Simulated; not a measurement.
# Au/LiH/Au: the effect of an inserted layer, part 2 of 3

The clean Au/LiH/Au junction against two with a changed interface. Both electrodes are Au fcc(111); the barrier is LiH rock salt(111) (Li and Li faces). In the first transport cell, after relaxation, the nearest pair of electrode and barrier is Au–Li at 2.46 Å, along the normal, at the lower face and Au–Li at 2.46 Å, along the normal, at the upper one. Added layers are forced onto the same net, whatever their own spacing. All share a net of side 2.942 Å, which strains the lower electrode by +0.0 % and the barrier by +3.8 %, against typed lattice constants near PBE's. The first steps treat the bulk electrodes alone.

PBE DFT, plane waves, PAW files (the session's first sound run).

So far, transmission at the Fermi level (a spin, zone mean): step 4 (transmission over a wide range of energy, inserted clean, atomic planes in the …) 0.0246; step 5 (conductance on a fine mesh, inserted clean, atomic planes in the barrier 9) 0.0262.

## 6. Relaxing the interfaces, 18 atoms, spin none, inserted 1 monolayer of Al at the left face

This step: PBE DFT, plane waves, PAW files.

System of this step: Au/1 monolayer of Al/LiH/Au. The cell holds 18 atoms: 8 Au, 1 Al, 5 Li and 4 H. Cell: a = 2.942 Å, b = 2.942 Å, c = 46.651 Å, α = 90.0°, β = 90.0°, γ = 120.0°. Vacuum lies along c.

The new interface needs a relaxation of its own, since bond lengths at the faces set the dipole and the overlap. A short slab in vacuum serves: only the barrier and the layers next to it are taken over, and later cells can add or drop layers in the barrier's middle. The dipole correction removes the field that unlike faces would set up across the vacuum.

File input.yaml:

```yaml
crystal:
  lattice:
    - [2.942, 0.0, 0.0]
    - [-1.471, 2.5478467379, 0.0]
    - [0.0, 0.0, 46.6511961152]
  atoms:
    - { symbol: Au, position: [0.0, 0.0, 0.1714854209] }
    - { symbol: Au, position: [0.33333333, 0.66666667, 0.2229638018] }
    - { symbol: Au, position: [0.66666667, 0.33333333, 0.2744421828] }
    - { symbol: Au, position: [0.0, 0.0, 0.3259205637] }
    - { symbol: Al, position: [0.33333333, 0.66666667, 0.3686807308] }
    - { symbol: Li, position: [0.33333333, 0.66666667, 0.4231273519] }
    - { symbol: H, position: [0.66666667, 0.33333333, 0.4472886159] }
    - { symbol: Li, position: [0.0, 0.0, 0.4714498798] }
    - { symbol: H, position: [0.33333333, 0.66666667, 0.4956111438] }
    - { symbol: Li, position: [0.66666667, 0.33333333, 0.5197724077] }
    - { symbol: H, position: [0.0, 0.0, 0.5439336717] }
    - { symbol: Li, position: [0.33333333, 0.66666667, 0.5680949356] }
    - { symbol: H, position: [0.66666667, 0.33333333, 0.5922561996] }
    - { symbol: Li, position: [0.0, 0.0, 0.6164174635] }
    - { symbol: Au, position: [0.0, 0.0, 0.6740794363] }
    - { symbol: Au, position: [0.33333333, 0.66666667, 0.7255578172] }
    - { symbol: Au, position: [0.66666667, 0.33333333, 0.7770361982] }
    - { symbol: Au, position: [0.0, 0.0, 0.8285145791] }
kpoints:
  mp_grid: { grid: [12, 12, 1] }
scf:
  occupations: { method: fermi_dirac, width: 0.1 }
  max_iter: 150
hamiltonian:
  xc: pbe
efield:
  axis: 3
  dipole_correction: true
relax:
  f_tol: 0.04
  max_steps: 60
output:
  forces: true
```

Launch:

```console
$ dft run input.yaml --threads 4 --pin off --max-ram 10240MiB --backend cpu --events-out ev --progress --plain --runs-dir out
```

Wall time 47 s (4 threads of Arm Neoverse V2, shared host); peak memory 1.3 GiB; 3.1 min of CPU time.

Relaxation path:

| step | energy less that of the first step (eV) | largest force component (eV/Å) |
| --- | --- | --- |
| 1 | 0.0000 | 0.5998 |
| 2 | -0.0372 | 0.7102 |
| 3 | -0.1039 | 0.0992 |
| 4 | -0.1081 | 0.0366 |

The run keeps the 6 symmetry operations that it works with, so distortions that break them were not tested.

The atoms that moved most (Å):

| atom | dx | dy | dz | length |
| --- | --- | --- | --- | --- |
| Au1 | 0.000 | 0.000 | -0.208 | 0.208 |
| Au3 | 0.000 | 0.000 | -0.194 | 0.194 |
| Au2 | 0.000 | 0.000 | -0.186 | 0.186 |
| H13 | 0.000 | 0.000 | 0.181 | 0.181 |
| Li14 | 0.000 | 0.000 | 0.166 | 0.166 |
| Au4 | 0.000 | 0.000 | -0.148 | 0.148 |
| Li12 | 0.000 | 0.000 | 0.133 | 0.133 |
| H11 | 0.000 | 0.000 | 0.115 | 0.115 |

Numbers from this step:

| Quantity | Value |
| --- | --- |
| free energy | -106821.8897 eV |
| Fermi energy | 7.525 eV |
| work function, upper face | 5.196 eV |
| work function, lower face | 5.145 eV |
| dipole moment | -0.002098 e·Å |
| dipole field | -0.001086 V/Å |

The largest force component on a free atom ends at 0.037 eV/Å. The work functions of the outer faces are 5.15 and 5.20 eV.

## 7. The open system: T(E), inserted 1 monolayer of Al at the left face, gap between the electrodes 16.32 Å

This step: PBE DFT, plane waves, PAW files; ballistic transmission by layer matching between semi-infinite leads.

System of this step: Au/1 monolayer of Al/LiH/Au. The cell holds 26 atoms: 16 Au, 1 Al, 5 Li and 4 H. Its edges and angles: a = 2.942 Å, b = 2.942 Å, c = 63.996 Å, α = 90.0°, β = 90.0°, γ = 120.0°. Regions: left electrode, 8 atoms (8 Au); barrier, 10 atoms (1 Al, 5 Li and 4 H); right electrode, 8 atoms (8 Au). Vacuum lies along c.

A wide window again for the changed junction, to set beside the clean one.

File input.yaml:

```yaml
crystal:
  lattice:
    - [2.942, 0.0, 0.0]
    - [-1.471, 2.5478467379, 0.0]
    - [0.0, 0.0, 63.9964717086]
  atoms:
    - { symbol: Au, position: [0.66666667, 0.33333333, 0.1093810301] }
    - { symbol: Au, position: [0.0, 0.0, 0.1468201053] }
    - { symbol: Au, position: [0.33333333, 0.66666667, 0.1842591805] }
    - { symbol: Au, position: [0.66666667, 0.33333333, 0.2216982557] }
    - { symbol: Au, position: [0.0, 0.0, 0.2591373309] }
    - { symbol: Au, position: [0.33333333, 0.66666667, 0.2965764061] }
    - { symbol: Au, position: [0.66666667, 0.33333333, 0.3340154813] }
    - { symbol: Au, position: [0.0, 0.0, 0.3722579708] }
[... 14 atom lines left out ...]
    - { symbol: Au, position: [0.33333333, 0.66666667, 0.7783017443] }
    - { symbol: Au, position: [0.66666667, 0.33333333, 0.8157408195] }
    - { symbol: Au, position: [0.0, 0.0, 0.8531798947] }
    - { symbol: Au, position: [0.33333333, 0.66666667, 0.8906189699] }
kpoints:
  mp_grid: { grid: [12, 12, 1] }
scf:
  occupations: { method: fermi_dirac, width: 0.1 }
  max_iter: 150
hamiltonian:
  xc: pbe
output:
  transmission:
    kmesh: [18, 18]
    e_range: [-4, 2]
    de: 0.1
    leads: [[3, 4], [22, 23]]
  dos: { projected: true, e_range: [-6, 5], de: 0.05 }
  write_potential: true
  write_density: true
  volumetric_format: npy
  elf: true
```

Run time: 2.3 min. Hardware: 4 threads; peak memory 3.2 GiB; 9.1 min of CPU time.

Numbers from this step:

```yaml
free_energy: -212016.5650 eV
fermi_energy: 11.38 eV
transmission_at_the_fermi_level_a_spin_zone_mean: 0.02090
channels_of_the_lower_lead: 0.8056
channels_of_the_upper_lead: 0.8056
potential_step_in_the_lower_lead: 23.2 meV
```

One spin. Transmission, zone mean against energy, zero at the Fermi level:

| energy (eV) | transmission, zone mean |
| --- | --- |
| -4.00 | 0.0371 |
| -3.70 | 0.0654 |
| -3.60 | 0.0861 |
| -3.40 | 0.00330 |
| -3.10 | 0.00158 |
| -2.90 | 4.0e-4 |
| -2.60 | 4.8e-4 |
| -2.30 | 2.0e-4 |
| -2.00 | 1.5e-4 |
| -1.70 | 2.0e-4 |
| -1.40 | 2.1e-4 |
| -1.10 | 2.5e-4 |
| -0.90 | 4.0e-4 |
| -0.60 | 7.7e-4 |
| -0.30 | 0.00408 |
| 0.00 | 0.0209 |
| 0.30 | 0.0523 |
| 0.60 | 0.101 |
| 0.90 | 0.123 |
| 1.10 | 0.209 |
| 1.40 | 0.221 |
| 1.70 | 0.262 |
| 2.00 | 0.268 |

One spin. Table of open channels, zone mean by energy, zero at the Fermi level:

| energy (eV) | lower lead | upper lead |
| --- | --- | --- |
| -4.00 | 1.90 | 1.99 |
| -3.80 | 1.66 | 1.60 |
| -3.70 | 1.85 | 1.83 |
| -3.50 | 1.77 | 1.81 |
| -3.40 | 1.86 | 1.86 |
| -3.20 | 2.03 | 2.03 |
| -3.00 | 2.04 | 1.99 |
| -2.90 | 1.89 | 1.96 |
| -2.70 | 1.67 | 1.69 |
| -2.50 | 1.83 | 1.80 |
| -2.40 | 1.65 | 1.69 |
| -2.20 | 1.94 | 1.91 |
| -2.10 | 1.93 | 1.93 |
| -1.90 | 1.52 | 1.59 |
| -1.70 | 1.04 | 1.02 |
| -1.60 | 0.540 | 0.540 |
| -1.40 | 0.577 | 0.577 |
| -1.20 | 0.614 | 0.614 |
| -1.10 | 0.651 | 0.614 |
| -0.90 | 0.670 | 0.670 |
| -0.80 | 0.670 | 0.670 |
| -0.60 | 0.676 | 0.676 |
| -0.40 | 0.75 | 0.713 |
| -0.30 | 0.824 | 0.824 |
| -0.10 | 0.806 | 0.806 |
| 0.00 | 0.806 | 0.806 |
| 0.10 | 0.806 | 0.806 |
| 0.20 | 0.806 | 0.806 |
| 0.40 | 0.806 | 0.806 |
| 0.50 | 0.824 | 0.806 |
| 0.70 | 0.880 | 0.880 |
| 0.90 | 0.880 | 0.880 |
| 1.00 | 0.880 | 0.880 |
| 1.20 | 0.870 | 0.870 |
| 1.40 | 0.870 | 0.833 |
| 1.50 | 0.870 | 0.870 |
| 1.70 | 0.889 | 0.889 |
| 1.80 | 0.889 | 0.889 |
| 2.00 | 0.889 | 0.889 |

Transmission over k1 and k2. At 0.0000 eV from the Fermi level.

Ten even steps from '0' (0.000) to '9' (0.431):
```
710000000170000000
100000000001000000
000000000000000000
000000000000000000
000000000000000000
000000000000000000
100000000000000010
700000000000000007
910000000000000001
770000000000000000
101000000000000000
000000000000000000
000000000000000000
000000000000000000
000000000000000000
100000010000000000
700000007100000001
971000017971000017
```
Columns: k1 (b1) from -0.5 to 0.444; rows upwards: k2 (b2) from -0.5 to 0.444.

Open channels of the lower lead over k1 and k2. At 0.0000 eV from the Fermi level.

Ten even steps from '0' (0.00) to '9' (1.00):
```
999999999990000000
999999999999000000
999999999999900000
999999999999990000
999999999999999000
999999999999999900
999999999999999990
999999990099999999
999999990009999999
999999999009999999
909999999999999999
900999999999999999
900099999999999999
900009999999999999
900000999999999999
900000099999999999
900000009999999999
999999999999999999
```
Columns: k1 (b1) from -0.5 to 0.444; rows upwards: k2 (b2) from -0.5 to 0.444.

Projected DOS an atom over height of the atomic layer and energy from the Fermi level. Layers: Au Au Au Au Au Au Au Au Al Li H Li H Li H Li H Li Au Au Au Au Au Au Au Au; projections on atoms miss part of the total, and the computed bands can run out at the top of the range; a column is the mean of 2 neighbouring layers, the last of those left over.

Values in states/eV, 22 rows by 13 columns, each cell a mean:
```
0.09 0.09 0.10 0.12 0.25 0.09 0.09 0.09 0.09 0.09 0.09 0.09 0.10
0.13 0.11 0.11 0.14 0.30 0.09 0.09 0.10 0.07 0.09 0.11 0.11 0.15
0.19 0.18 0.18 0.20 0.33 0.13 0.12 0.11 0.13 0.15 0.18 0.18 0.18
0.17 0.21 0.22 0.18 0.29 0.11 0.11 0.11 0.09 0.18 0.22 0.21 0.17
0.18 0.22 0.21 0.25 0.32 0.17 0.19 0.19 0.13 0.29 0.23 0.22 0.17
0.17 0.19 0.19 0.20 0.32 0.18 0.18 0.18 0.12 0.20 0.16 0.18 0.16
0.19 0.16 0.16 0.17 0.40 0.19 0.18 0.17 0.15 0.17 0.17 0.17 0.20
0.21 0.21 0.19 0.16 0.32 0.06 0.04 0.04 0.11 0.18 0.20 0.21 0.21
0.24 0.21 0.22 0.21 0.31 0.02 0.01 0.02 0.08 0.19 0.22 0.22 0.25
0.26 0.23 0.23 0.19 0.26 0.01 0.00 0.01 0.06 0.22 0.23 0.23 0.26
0.27 0.25 0.25 0.26 0.34 0.01 0.00 0.00 0.05 0.25 0.26 0.25 0.27
0.28 0.26 0.27 0.28 0.22 0.01 0.00 0.00 0.04 0.26 0.26 0.25 0.27
0.33 0.29 0.30 0.33 0.27 0.01 0.00 0.00 0.03 0.29 0.30 0.31 0.36
1.82 1.72 1.51 0.73 0.26 0.01 0.00 0.00 0.02 1.06 1.74 1.87 1.91
2.60 2.06 2.35 1.60 0.24 0.01 0.00 0.00 0.02 2.10 2.21 1.99 2.60
2.43 1.93 1.84 1.75 0.19 0.01 0.00 0.00 0.03 2.48 1.84 1.93 2.40
2.14 2.10 2.07 1.97 0.18 0.02 0.03 0.03 0.05 2.46 2.10 2.08 2.14
2.52 1.98 1.97 1.93 0.20 0.15 0.34 0.34 0.22 2.51 2.00 2.07 2.57
2.57 2.87 2.86 2.71 0.21 0.33 0.24 0.24 0.34 3.00 2.92 2.82 2.52
1.80 2.26 2.19 2.56 0.20 0.28 0.24 0.25 0.28 2.08 2.11 2.18 1.73
1.48 1.43 1.53 1.87 0.15 0.30 0.32 0.31 0.32 1.68 1.45 1.45 1.54
1.78 1.85 1.86 1.70 0.14 0.24 0.21 0.21 0.25 1.90 1.88 1.84 1.73
```
Columns: height of the atomic layer (Å) from 8.2 to 55.8 (not evenly spaced); rows upwards: energy from the Fermi level (eV) from -6 to 5.

Electrostatic potential energy in the ca plane at fractional y = 0.667, with atoms of Au and Al and Li and H within 0.2 Å of it. With pseudopotentials it is smooth inside the atoms' cores, unlike the true potential.

Ten even steps from '0' (-19 eV) to '9' (14 eV), each cell a mean:
```
89997325898622689888999999999988888988888999
99997325898522689888999999999988888988888999
47998657999756788656799988889998889998889998
03799889999988886444589864478999998889999986
00699999999999984466468830048999994169999973
00599999999999984476468830048999993059999872
02799989999988886344479863368999998789999986
37998767999866788655799988889998889998889998
```
Columns run along c (16.0 Å, from fractional 0.30 to 0.55 of the cell; values clipped at the 3rd and 97th percentile), rows up along a (2.9 Å). Atoms in or near the plane, at fractional coordinates: Al at (0.40, 0.33), Li at (0.45, 0.33), H at (0.50, 0.33).

ELF in the ca plane at fractional y = 0.667, with atoms of Au and Al and Li and H within 0.2 Å of it. It is the smooth field of the valence electrons, not physical close to the nuclei.

Ten even steps from '0' (0.20 × 1e-1) to '9' (9.98 × 1e-1), each cell a mean:
```
21112333211333323455554311278840001210006884
11112343211333323455554311379840001110006985
32112332211233234445665300036630036752014651
54211222111122234212687202201210289996101210
64211111101112233011487139820001599999300003
64311111101112233021487139920001599999300004
54211221111122234202687203301110389997201200
32112232211232234445666300025530037862014651
```
Columns run along c (16.0 Å, from fractional 0.30 to 0.55 of the cell), rows up along a (2.9 Å). Atoms in or near the plane, at fractional coordinates: Al at (0.40, 0.33), Li at (0.45, 0.33), H at (0.50, 0.33).

Valence density in the ca plane at fractional y = 0.667, with atoms of Au and Al and Li and H within 0.2 Å of it. It is the smooth field of the valence electrons, not physical close to the nuclei.

Ten steps, logarithmic in the rise over the least value, from '0' (0 e/Å³) to '9' (13 e/Å³), each cell a mean:
```
00000000111000011100001245532112221123454322
00000000111000011100001245532112221123454322
00111000011000011000001234432124543212343212
01222100000133100000000122221247886322222111
02343100000477300000000111111268997421111101
02453100000487300000000111111268997421111100
01232100000144100000000122221247886321222111
00111000010000001000001133332124553212333212
```
Columns run along c (16.0 Å, from fractional 0.48 to 0.73 of the cell), rows up along a (2.9 Å). Atoms in or near the plane, at fractional coordinates: H at (0.50, 0.33), Li at (0.55, 0.33), Au at (0.67, 0.33).

At the Fermi level the transmission is 0.021, as a zone mean for one spin on this coarse mesh. In the worse lead the potential repeats within 23 meV, which the program lets pass.

## 8. Conductance, inserted 1 monolayer of Al at the left face, gap between the electrodes 16.32 Å

The conductance of the changed junction, on the mesh and energies of the first conductance run.

Changes to input.yaml since step 7:

```diff
@@ -41,10 +41,5 @@
   transmission:
-    kmesh: [18, 18]
-    e_range: [-4, 2]
-    de: 0.1
+    kmesh: [36, 36]
+    e_range: [-0.26, 0.27]
+    de: 0.0375
     leads: [[3, 4], [22, 23]]
-  dos: { projected: true, e_range: [-6, 5], de: 0.05 }
-  write_potential: true
-  write_density: true
-  volumetric_format: npy
-  elf: true
```

It took 2.1 min on 4 threads; peak memory 2.7 GiB; 8 min of CPU time.

This step gave:

```yaml
transmission_at_the_fermi_level_a_spin_zone_mean: 0.02041
channels_of_the_lower_lead: 0.7894
channels_of_the_upper_lead: 0.7894
ballistic_conductance_of_the_lower_lead: 8.16e14 S/m²
junction_conductance: 2.11e13 S/m²
error_estimates_by_source_in_the_log_s_order: 0, 0.6, 14.6, 31.8, 49.9 %
resistance_area_product_beyond_the_leads: 0.04617 Ω um²
```

One spin. Transmission, zone mean against energy, zero at the Fermi level:

| energy (eV) | transmission, zone mean |
| --- | --- |
| -0.260 | 0.00424 |
| -0.223 | 0.00525 |
| -0.185 | 0.00667 |
| -0.147 | 0.00751 |
| -0.110 | 0.00904 |
| -0.072 | 0.0112 |
| -0.035 | 0.0146 |
| 0.003 | 0.0204 |
| 0.040 | 0.0263 |
| 0.077 | 0.0314 |
| 0.115 | 0.0393 |
| 0.152 | 0.0451 |
| 0.190 | 0.0495 |
| 0.228 | 0.0534 |
| 0.265 | 0.0574 |

One spin. The open channels, zone mean by energy, zero at the Fermi level:

| energy (eV) | lower lead | upper lead |
| --- | --- | --- |
| -0.260 | 0.785 | 0.785 |
| -0.223 | 0.785 | 0.785 |
| -0.185 | 0.780 | 0.780 |
| -0.147 | 0.780 | 0.780 |
| -0.110 | 0.780 | 0.780 |
| -0.072 | 0.780 | 0.780 |
| -0.035 | 0.789 | 0.789 |
| 0.003 | 0.789 | 0.789 |
| 0.040 | 0.789 | 0.789 |
| 0.077 | 0.789 | 0.789 |
| 0.115 | 0.817 | 0.808 |
| 0.152 | 0.836 | 0.836 |
| 0.190 | 0.836 | 0.836 |
| 0.228 | 0.831 | 0.836 |
| 0.265 | 0.831 | 0.831 |

Transmission over k1 and k2. At 0.0025 eV from the Fermi level.

Values, 12 rows by 16 columns, each cell a mean:
```
0.228 0.045 0.006 0.001 0.000 0.001 0.005 0.041 0.184 0.204 0.000 0.000 0.000 0.000 0.000 0.155
0.021 0.004 0.001 0.001 0.000 0.000 0.001 0.001 0.002 0.010 0.012 0.001 0.000 0.000 0.000 0.000
0.001 0.001 0.001 0.001 0.001 0.001 0.001 0.001 0.001 0.001 0.001 0.001 0.000 0.000 0.000 0.000
0.006 0.000 0.000 0.001 0.001 0.001 0.001 0.001 0.001 0.001 0.000 0.000 0.001 0.005 0.000 0.000
0.037 0.002 0.001 0.001 0.001 0.001 0.001 0.001 0.001 0.001 0.001 0.001 0.001 0.004 0.029 0.101
0.266 0.014 0.001 0.001 0.001 0.001 0.001 0.000 0.000 0.001 0.001 0.001 0.001 0.001 0.013 0.261
0.333 0.127 0.004 0.001 0.001 0.001 0.001 0.001 0.000 0.000 0.001 0.001 0.001 0.001 0.002 0.043
0.015 0.004 0.012 0.002 0.000 0.001 0.001 0.001 0.001 0.001 0.001 0.001 0.001 0.001 0.001 0.003
0.000 0.000 0.000 0.001 0.000 0.000 0.001 0.001 0.001 0.001 0.001 0.001 0.001 0.001 0.000 0.000
0.005 0.000 0.000 0.000 0.000 0.006 0.002 0.001 0.001 0.001 0.001 0.001 0.001 0.001 0.001 0.002
0.032 0.000 0.000 0.000 0.000 0.001 0.029 0.021 0.004 0.001 0.001 0.000 0.001 0.001 0.004 0.019
0.370 0.097 0.010 0.002 0.000 0.006 0.097 0.336 0.233 0.073 0.012 0.002 0.001 0.009 0.040 0.231
```
Columns: k1 (b1) from -0.5 to 0.472; rows upwards: k2 (b2) from -0.5 to 0.472.

G = 2.1e13 S/m² (1/G = 0.0474 Ω µm²), 0.79 times the clean junction, a change inside the error estimates. The largest error estimate is 50 %, from the leads' distance from neutrality. In the worse lead the potential repeats within 23 meV, which the program lets pass, though it still puts 32 % of error on the junction's conductance through them.

## 9. Relaxation, 18 atoms, spin collinear, inserted 1 monolayer of Cr at the left face

This step: PBE DFT, plane waves, PAW files.

System of this step: Au/1 monolayer of Cr/LiH/Au. The cell holds 18 atoms: 8 Au, 1 Cr, 5 Li and 4 H. Cell: a = 2.942 Å, b = 2.942 Å, c = 47.062 Å, α = 90.0°, β = 90.0°, γ = 120.0°. Vacuum lies along c.

File input.yaml:

```yaml
crystal:
  lattice:
    - [2.942, 0.0, 0.0]
    - [-1.471, 2.5478467379, 0.0]
    - [0.0, 0.0, 47.0623388498]
  atoms:
    - { symbol: Au, position: [0.0, 0.0, 0.1699873019] }
    - { symbol: Au, position: [0.33333333, 0.66666667, 0.2210159609] }
    - { symbol: Au, position: [0.66666667, 0.33333333, 0.27204462] }
    - { symbol: Au, position: [0.0, 0.0, 0.3230732791] }
    - { symbol: Cr, position: [0.33333333, 0.66666667, 0.370371304], spin: 3.0 }
    - { symbol: Li, position: [0.33333333, 0.66666667, 0.4281669866] }
    - { symbol: H, position: [0.66666667, 0.33333333, 0.4521171746] }
    - { symbol: Li, position: [0.0, 0.0, 0.4760673626] }
    - { symbol: H, position: [0.33333333, 0.66666667, 0.5000175506] }
    - { symbol: Li, position: [0.66666667, 0.33333333, 0.5239677386] }
    - { symbol: H, position: [0.0, 0.0, 0.5479179266] }
    - { symbol: Li, position: [0.33333333, 0.66666667, 0.5718681146] }
    - { symbol: H, position: [0.66666667, 0.33333333, 0.5958183026] }
    - { symbol: Li, position: [0.0, 0.0, 0.6197684906] }
    - { symbol: Au, position: [0.0, 0.0, 0.6769267209] }
    - { symbol: Au, position: [0.33333333, 0.66666667, 0.72795538] }
    - { symbol: Au, position: [0.66666667, 0.33333333, 0.7789840391] }
    - { symbol: Au, position: [0.0, 0.0, 0.8300126981] }
magnetization:
  spin_polarized: true
kpoints:
  mp_grid: { grid: [12, 12, 1] }
scf:
  occupations: { method: fermi_dirac, width: 0.1 }
  max_iter: 150
hamiltonian:
  xc: pbe
efield:
  axis: 3
  dipole_correction: true
relax:
  f_tol: 0.04
  max_steps: 60
output:
  forces: true
```

Elapsed: 3.4 min, on 4 threads; peak memory 1.8 GiB; 13 min of CPU time.

The steps of the relaxation:

| step | energy less that of the first step (eV) | largest force component (eV/Å) |
| --- | --- | --- |
| 1 | 0.0000 | 0.5964 |
| 2 | -0.0226 | 0.7252 |
| 3 | -0.0827 | 0.1052 |
| 4 | -0.0846 | 0.0790 |
| 5 | -0.0867 | 0.0198 |

The run keeps the 6 symmetry operations that it works with, so distortions that break them were not tested.

The atoms that moved most (Å):

| atom | dx | dy | dz | length |
| --- | --- | --- | --- | --- |
| H13 | 0.000 | 0.000 | 0.142 | 0.142 |
| Li14 | 0.000 | 0.000 | 0.111 | 0.111 |
| Li6 | 0.000 | 0.000 | -0.098 | 0.098 |
| Au15 | 0.000 | 0.000 | -0.094 | 0.094 |
| H11 | 0.000 | 0.000 | 0.082 | 0.082 |
| Li12 | 0.000 | 0.000 | 0.052 | 0.052 |
| H7 | 0.000 | 0.000 | -0.043 | 0.043 |
| Au17 | 0.000 | 0.000 | -0.043 | 0.043 |

The largest force component on a free atom ends at 0.020 eV/Å. The work functions of the outer faces are 5.18 and 5.19 eV.

[end of part 2 of 3]

[Logs are printed without paths, hosts, clocks, repeated set-up lines and the standing remarks that a program may print on its own settings, such as how far it seeks lower states.]

[Hosts, paths, dates, database ids (printed as entryN), source tags and the programs' standing remarks are cut or masked in the printed files.]
